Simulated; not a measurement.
## 1T-BiSeBr bilayer, like faces together: gap against applied field, fitted and tested on a withheld row

System: 1T-BiSeBr bilayer, like faces together, 2 Br, 2 Bi and 2 Se in the cell. Cell as run: a = 4.074, b = 4.074, c = 27.518 Å, angles 90.0, 90.0, 120.0°, 6 atoms. From the study “1T-BiSeBr bilayer (like faces together) in a perpendicular field”.

Method: plane-wave DFT, LDA, built-in PAW; response to a field along the normal, atoms held. The program's warnings: xc potential rough in thin density. Semilocal functionals give gaps that are too small, and excitons are not included. The field series itself is without spin-orbit coupling.

The smaller of the gaps on the path and on the k-mesh, counted as 0 under 0.03 eV.

Computed values, one withheld:

| applied field (V/Å) | gap (eV) |
| --- | --- |
| -0.3 | 0.9430 |
| -0.1 | 0.9483 |
| 0 | ? |
| 0.1 | 0.9268 |
| 0.5 | 0.8372 |

What gap should the row at applied field = 0 V/Å hold? Fit a suitable law to the other rows.

**Law.** A field shifts band edges to first order where they sit on different layers and to second order through mixing, so the gap is fitted as a parabola in the field. In symbols, E_g = c0 + c1 F + c2 F², with gap in eV.

**Fit.** Least squares on 4 rows gives c0 = 0.939632, c1 = -0.085991 and c2 = -0.238977.

| applied field (V/Å) | computed | fit | computed − fit |
| --- | --- | --- | --- |
| -0.3 | 0.9430 | 0.94392 | -0.00092 |
| -0.1 | 0.9483 | 0.94584 | 0.00246 |
| 0.1 | 0.9268 | 0.92864 | -0.00184 |
| 0.5 | 0.8372 | 0.83689 | 0.00031 |

The linear term is -0.086 eV per V/Å and the quadratic one -0.239 eV per (V/Å)².

**Prediction.** At applied field = 0 V/Å the law predicts 0.93963 eV. The computed value is 0.9409 eV, 0.00127 above the prediction (0.1 % of it). The row lies between fitted rows, so this is an interpolation.

Wall times in the study that this comes from, which may hold more runs than are used here (LDA, BiSeBr, 6 atoms, k-mesh 12×12×1, cutoff 420 eV), all on 4 threads of Arm Neoverse V2, shared host:

| run | runs | wall time |
| --- | --- | --- |
| SCF, bands and DOS | 2 | 29 to 31 s each |
| SCF and bands | 3 | 23 s each |

[Hosts, paths, dates, database ids (printed as entryN), source tags and the programs' standing remarks are cut or masked in the printed files.]

[Maps of the electrostatic potential energy from the program leave out the sawtooth potential of an applied field or a dipole correction, so their vacuum need not be flat; planar profiles and work functions include it.]
